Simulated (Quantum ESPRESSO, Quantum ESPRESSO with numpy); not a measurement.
# Si: Seebeck coefficient, 300 K against p-type doping, fitted and tested on a withheld row

System: Si, 2 Si in the cell, space group Fd-3m. Cell as run: a = 3.841, b = 3.841, c = 3.841 Å, angles 60.0, 60.0, 60.0°, 2 atoms. From the study “Si: band edges, effective masses and transport”.

Method: DFT PBEsol, scalar-relativistic, plane waves, GBRV ultrasoft pseudopotentials (Quantum ESPRESSO 7.5). Settings shared by all rows: cutoff 40 Ry. Semilocal functionals usually give gaps that are too small, and light masses that are too light along with them. Without spin–orbit coupling the valence top is threefold; the coupling would split off one band and change the heavy-hole masses.

Mean of the diagonal.

Computed values, one withheld:

```csv
p-type doping (cm⁻³),"Seebeck coefficient, 300 K (μV/K)"
1.000e17,722.5
1.000e18,?
3.000e18,432.8
1.000e19,331.8
3.000e19,243.8
1.000e20,152.9
3.000e20,76.0
1.000e21,33.5
```

**Question.** What Seebeck coefficient, 300 K should the row at p-type doping = 1.000e18 cm⁻³ hold? Fit a suitable law to the other rows.

**Law.** For a non-degenerate semiconductor the Seebeck coefficient moves by (k/e) ln 10 = 198 μV/K for each decade of carriers, a straight line in log10 n. Only rows with |S| over 200 μV/K (a picked bound, near the onset of degeneracy) and past any maximum of |S| are used. In symbols, S = c0 + c1 log10 n, with Seebeck coefficient, 300 K in μV/K.

**Fit.** Least squares on 4 rows: the means are 18.4885 for log10 n and 432.725 for the value; the sums about the means are Sxx = 3.45453 and Sxy = -669.706. So c1 = Sxy/Sxx = -193.863 and c0 = 432.725 − c1 × 18.4885 = 4016.97.

| p-type doping (cm⁻³) | log10 n | computed | fit | computed − fit |
| --- | --- | --- | --- | --- |
| 1.000e17 | 17 | 722.5 | 721.30 | 1.20 |
| 3.000e18 | 18.477 | 432.8 | 434.96 | -2.16 |
| 1.000e19 | 19 | 331.8 | 333.57 | -1.77 |
| 3.000e19 | 19.477 | 243.8 | 241.10 | 2.70 |

The slope is -194 μV/K a decade, 98 % of the non-degenerate 198.

**Prediction.** At p-type doping = 1.000e18 cm⁻³, log10 n = 18, so the law predicts 527.44 μV/K. The computed value is 526.6 μV/K, 0.84 below the prediction (0.2 % of it). The row lies between fitted rows, so this is an interpolation. The miss is smaller than the rms residual of the fit, 2.03.

Wall times in the study that this comes from, which may hold more runs than are used here (Quantum ESPRESSO's pw.x, PBEsol, Si, 2 atoms, cutoff 40 Ry), all on 4 MPI ranks of Arm Neoverse N1, shared host:

| run | k-mesh | dense mesh | runs | wall time |
| --- | --- | --- | --- | --- |
| SCF | 6×6×6 | – | 1 | 2.2 s |
| cell relaxation | 10×10×10 | – | 1 | 11 s |
| SCF | 10×10×10 | – | 1 | 3.9 s |
| states at fixed density | 18×18×18 | 18×18×18 | 1 | 13 s |
| bands at fixed density | – | – | 4 | 2.2 to 13 s each |

Each time is that of one step. Some steps read the files of earlier runs, which need not all be listed here.

[Launcher and loader lines and one remark on files are left out of these logs.]

[Logs are printed without paths, hosts, clocks, repeated set-up lines and the standing remarks that a program may print on its own settings, such as how far it seeks lower states.]

[Hosts, paths, dates, database ids (printed as entryN), source tags and the programs' standing remarks are cut or masked in the printed files.]
